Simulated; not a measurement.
# Simulated STM of Au(110)-(1x2)-Cu surface alloy, part 3 of 3

Wanted: filled- and empty-state images of Au(110)-(1x2)-Cu surface alloy.

Plane-wave DFT, LDA, built-in PAW (the session's first sound run).

So far, work function, upper face (eV): step 2 (relaxing the slab) 5.15; step 3 (band densities for the images) 5.14.

## Step 4: The same run with other settings

Level of this step: plane-wave DFT, LDA, built-in PAW; Tersoff-Hamann images.

A run with a changed input: it repeats the earlier run that gave the images with kpoints.mp_grid.grid from [8, 20, 1] to [2, 5, 1]; its output block differs too.

File input.yaml:

```yaml
crystal:
  lattice:
    - [8.16, 0.0, 0.0]
    - [0.0, 2.8849956672, 0.0]
    - [0.0, 0.0, 23.0699913345]
  atoms:
    - { symbol: Au, position: [0.0, 0.0, 0.3684440049] }
    - { symbol: Au, position: [0.5, 0.0, 0.3684440049] }
    - { symbol: Au, position: [0.25, 0.5, 0.4309710259] }
    - { symbol: Au, position: [0.75, 0.5, 0.4309710259] }
    - { symbol: Au, position: [0.0, 0.0, 0.4894584433] }
    - { symbol: Au, position: [0.5, 0.0, 0.4898630427] }
    - { symbol: Au, position: [0.2599003686, 0.5, 0.5605646164] }
    - { symbol: Au, position: [0.7400996314, 0.5, 0.5605646164] }
    - { symbol: Au, position: [0.0, 0.0, 0.6069031699] }
    - { symbol: Cu, position: [0.5, 0.0, 0.5980746416] }
kpoints:
  mp_grid: { grid: [2, 5, 1] }
hamiltonian:
  xc: lda
scf:
  occupations: { method: fermi_dirac, width: 0.05 }
  convergence: { dr2_threshold: 1.0e-09 }
  n_extra_bands: 22
efield:
  axis: 3
  dipole_correction: true
  ramp_position: 0.97
  ramp_width: 0.06
output:
  band_densities: [{ e_range: [-0.5, 0] }, { e_range: [0, 0.5] }]
  write_potential: true
  write_density: true
  volumetric_format: npy
```

Command:

```bash
> dft run input.yaml --threads 4 --pin off --max-ram 6144MiB --backend cpu --events-out ev --progress --plain --runs-dir out
```

Numbers of over 12 decimals in the logs are rounded to 6 here.

The log of the run:

```text
[...]
Crystal: 10 atoms, lattice volume = 543.104 Å³
Basis set: ecut = 420 eV, 10599 PW (Γ)
Bands: 117, of which v1, the nominal top of the filled ones, is band 95 counted from 1 (94 counted from 0)
Symmetry: 4 space group operations
[...]
k-points: 6 of 10
[...]
SCF iter   1: F=—  HF=-122335.856385 eV  |F-HF|=—  |Δ(HF+E_count)|=         —  Δρ=6.15e-3  dr2=1.78e-1  ethr=1.77e-3  p=0.013 e·Å  D=4.36e-3 V/Å  ΔV_dip=-0.10 eV  dr2_dipole=7.99e-3  V_vac-E_F(+/−)=5.12/5.22 eV  ⟨swp⟩=8.2  Hψ=3102  notcnv=0  defer=25
[...]
SCF iter  12: F=-122335.822829 eV  HF=-122335.822829 eV  |F-HF|=1.22e-9  |Δ(HF+E_count)|=   2.64e-8  Δρ=2.79e-7  dr2=8.86e-10  ethr=1.00e-12  p=0.022 e·Å  D=7.46e-3 V/Å  ΔV_dip=-0.17 eV  dr2_dipole=1.78e-11  V_vac-E_F(+/−)=5.21/5.38 eV  ⟨swp⟩=15.3  Hψ=3428  notcnv=0
SCF 1 converged in 12 iterations: F = -122335.822829 eV  dr2 = 8.86e-10
[...]
SCF converged after 12 iterations
Free energy (F): -122335.822829 eV
[...]
Internal energy: -122335.783234 eV  (E = F + TS)
E sigma→0 (E₀):  -122335.803032 eV
Entropy (-TS):   -0.039595 eV (-3.959 meV/atom)
Fermi energy:    2.288236 eV
Dipole field:    D = 0.007459 V/Å  (p = 0.022389 e·Å, saw-weighted, corrected)
Work function:   Φ+ = 5.2058 eV   Φ− = 5.3779 eV
[...]
--- Band table (eV; the first three rows and the last of 6) ---
  k-point 0: bands = [... 91 lower, 0.8828, 0.8830, 0.8872, 1.1216, 1.2618, 1.4450, 2.7547, 3.1628, ... 18 higher]
  k-point 1: bands = [... 91 lower, 0.9791, 1.1168, 1.1615, 1.7517, 1.9983, 2.4503, 3.8445, 4.1980, ... 18 higher]
  k-point 2: bands = [... 91 lower, 1.3537, 2.0332, 2.3178, 3.3005, 3.8232, 4.2840, 4.3037, 5.3418, ... 18 higher]
  k-point 5: bands = [... 91 lower, 1.1010, 2.1096, 2.1769, 4.3480, 4.4441, 4.6889, 4.9148, 5.8275, ... 18 higher]
--- Band densities, each state counted as filled ---
  window                                       electrons  max residual (eV)  cut levels
  e_range: [-0.5, 0]                            2.000000             2.5e-6           0
  e_range: [0, 0.5]                             1.800000             1.1e-5           0
```

Wall time 28 s (4 threads of Arm Neoverse N1, shared host); peak memory 1.6 GiB.

| quantity | this run | earlier run | difference |
| --- | --- | --- | --- |
| work function, upper face (eV) | 5.206 | 5.144 | 0.062 |
| work function, lower face (eV) | 5.378 | 5.346 | 0.032 |
| dipole along the normal (e·Å) | 0.02239 | 0.02618 | -0.0038 |
| decay constant at -0.5 V (Å⁻¹) | 1.314 | 1.291 | 0.023 |
| corrugation at -0.5 V, setpoint from 3.5 Å (Å) | 0.1648 | 0.3805 | -0.22 |
| decay constant at +0.5 V (Å⁻¹) | 1.264 | 1.288 | -0.024 |
| corrugation at +0.5 V, setpoint from 3.5 Å (Å) | 0.3494 | 0.3968 | -0.047 |

What moves beyond 0.01 in its unit (for the dipole 0.5 % and 5e-5 e·Å, for corrugations under 0.1 Å a tenth of their size): dipole along the normal (-0.00379 e·Å), corrugation at -0.5 V, setpoint from 3.5 Å (-0.216 Å), work function, upper face (+0.0615 eV), corrugation at +0.5 V, setpoint from 3.5 Å (-0.0474 Å) and work function, lower face (+0.0324 eV), among others.

The change shows in the results, which are not taken further.

## Step 5: The same run with other settings

Another changed input: it repeats the earlier run that gave the images with efield.dipole_correction from true to false and efield.amplitude to 0.1; its output block differs too.

input.yaml: that of step 4 with these lines changed.

```diff
@@ -17,3 +17,3 @@
 kpoints:
-  mp_grid: { grid: [2, 5, 1] }
+  mp_grid: { grid: [8, 20, 1] }
 hamiltonian:
@@ -26,5 +26,6 @@
   axis: 3
-  dipole_correction: true
+  dipole_correction: false
   ramp_position: 0.97
   ramp_width: 0.06
+  amplitude: 0.1
 output:
```

The log of the run:

```text
[...]
Crystal: 10 atoms, lattice volume = 543.104 Å³
Basis set: ecut = 420 eV, 10599 PW (Γ)
Bands: 117, of which v1, the nominal top of the filled ones, is band 95 counted from 1 (94 counted from 0)
Symmetry: 4 space group operations
[...]
k-points: 55 of 160
[...]
SCF iter   1: F=—  HF=-122335.984633 eV  |F-HF|=—  |Δ(HF+E_count)|=         —  Δρ=7.38e-3  dr2=2.37e0  ethr=1.77e-3  p=0.013 e·Å  V_vac-E_F(+/−)=6.02/3.93 eV  ⟨swp⟩=7.9  Hψ=28667  notcnv=0  defer=429
[...]
SCF iter  11: F=-122335.825421 eV  HF=-122335.825421 eV  |F-HF|=1.78e-8  |Δ(HF+E_count)|=   1.03e-8  Δρ=3.44e-7  dr2=7.05e-10  ethr=1.00e-12  p=0.201 e·Å  V_vac-E_F(+/−)=6.24/4.27 eV  ⟨swp⟩=18.1  Hψ=35438  notcnv=0
SCF 1 converged in 11 iterations: F = -122335.825421 eV  dr2 = 7.05e-10
[...]
SCF converged after 11 iterations
Free energy (F): -122335.825421 eV
[...]
Internal energy: -122335.794492 eV  (E = F + TS)
E sigma→0 (E₀):  -122335.809957 eV
Entropy (-TS):   -0.030929 eV (-3.093 meV/atom)
Fermi energy:    2.350120 eV
Dipole field:    D = 0.067066 V/Å  (p = 0.201290 e·Å, saw-weighted)
Work function:   not extracted (applied field tilts the vacuum); planar V_es + V_field profile in the machine report
[...]
--- Band table (eV; the first three rows and the last of 55) ---
  k-point 0: bands = [... 91 lower, 0.7211, 0.7708, 0.7912, 0.9876, 1.1407, 1.3527, 2.6340, 3.0597, ... 18 higher]
  k-point 1: bands = [... 91 lower, 0.7620, 0.7632, 0.8256, 1.0780, 1.2144, 1.3779, 2.8452, 3.1153, ... 18 higher]
  k-point 2: bands = [... 91 lower, 0.7864, 0.7966, 1.0353, 1.0983, 1.4561, 1.5638, 3.2688, 3.3507, ... 18 higher]
  k-point 54: bands = [... 91 lower, 2.4585, 2.5027, 2.6133, 3.7813, 3.8932, 3.9780, 4.0134, 5.8007, ... 18 higher]
--- Band densities, each state counted as filled ---
  window                                       electrons  max residual (eV)  cut levels
  e_range: [-0.5, 0]                            1.437500             4.1e-6           0
  e_range: [0, 0.5]                             1.725000             4.3e-5           0
```

Elapsed: 4.6 min, on 4 threads; peak memory 3.8 GiB.

| quantity | this run | earlier run | difference |
| --- | --- | --- | --- |
| dipole along the normal (e·Å) | 0.2013 | 0.02618 | 0.18 |
| decay constant at -0.5 V (Å⁻¹) | 1.347 | 1.291 | 0.057 |
| corrugation at -0.5 V, setpoint from 3.5 Å (Å) | 0.3751 | 0.3805 | -0.0054 |
| decay constant at +0.5 V (Å⁻¹) | 1.345 | 1.288 | 0.057 |
| corrugation at +0.5 V, setpoint from 3.5 Å (Å) | 0.3895 | 0.3968 | -0.0073 |

The applied field differs between the two, so the dipoles differ in any case.

With the dipole correction off, the periodic images add a field of their own to the typed one.

Besides the dipole, what moves beyond 0.01 in its unit (for the dipole 0.5 % and 5e-5 e·Å, for corrugations under 0.1 Å a tenth of their size): decay constant at +0.5 V (+0.0572 Å⁻¹) and decay constant at -0.5 V (+0.0567 Å⁻¹).

These numbers are not those of the isolated slab.

## Step 6: Summary of results

| Item | Value |
| --- | --- |
| work function | 5.14 eV |
| filled states, sample bias -0.1 V, setpoint the mean density at 3.5 Å | corrugation 0.23 Å, highest 1.4 Å off the nearest upper atom (Au) |
| filled states, sample bias -0.5 V, setpoint the mean density at 3.5 Å | corrugation 0.38 Å, highest over Au |
| filled states, sample bias -1 V, setpoint the mean density at 3.5 Å | corrugation 0.39 Å, highest over Au |
| empty states, sample bias +0.1 V, setpoint the mean density at 3.5 Å | corrugation 0.37 Å, highest over Au |
| empty states, sample bias +0.5 V, setpoint the mean density at 3.5 Å | corrugation 0.40 Å, highest over Au |
| empty states, sample bias +1 V, setpoint the mean density at 3.5 Å | corrugation 0.47 Å, highest over Au |

The bright spots lie over a site between the upper atoms or, by bias and height, over Au in the filled states and over Au in the empty states, with corrugations from 0.23 to 0.47 Å. Between 3 and 5 Å the density falls as exp(−2κz) with κ from 1.14 to 1.33 Å⁻¹, so the current drops by a factor of 9.9 to 14 per ångström. Windows of 0.1 eV or less hold few states of the mesh, so their images are sensitive to sampling. The Tersoff-Hamann model takes an s-wave tip and leaves out forces between tip and sample. The in-plane cell was held at the value typed in, not relaxed. Spin-orbit coupling is left out, which matters for the bands of elements this heavy.

[Logs are printed without paths, hosts, clocks, repeated set-up lines and the standing remarks that a program may print on its own settings, such as how far it seeks lower states.]

[Hosts, paths, dates, database ids (printed as entryN), source tags and the programs' standing remarks are cut or masked in the printed files.]
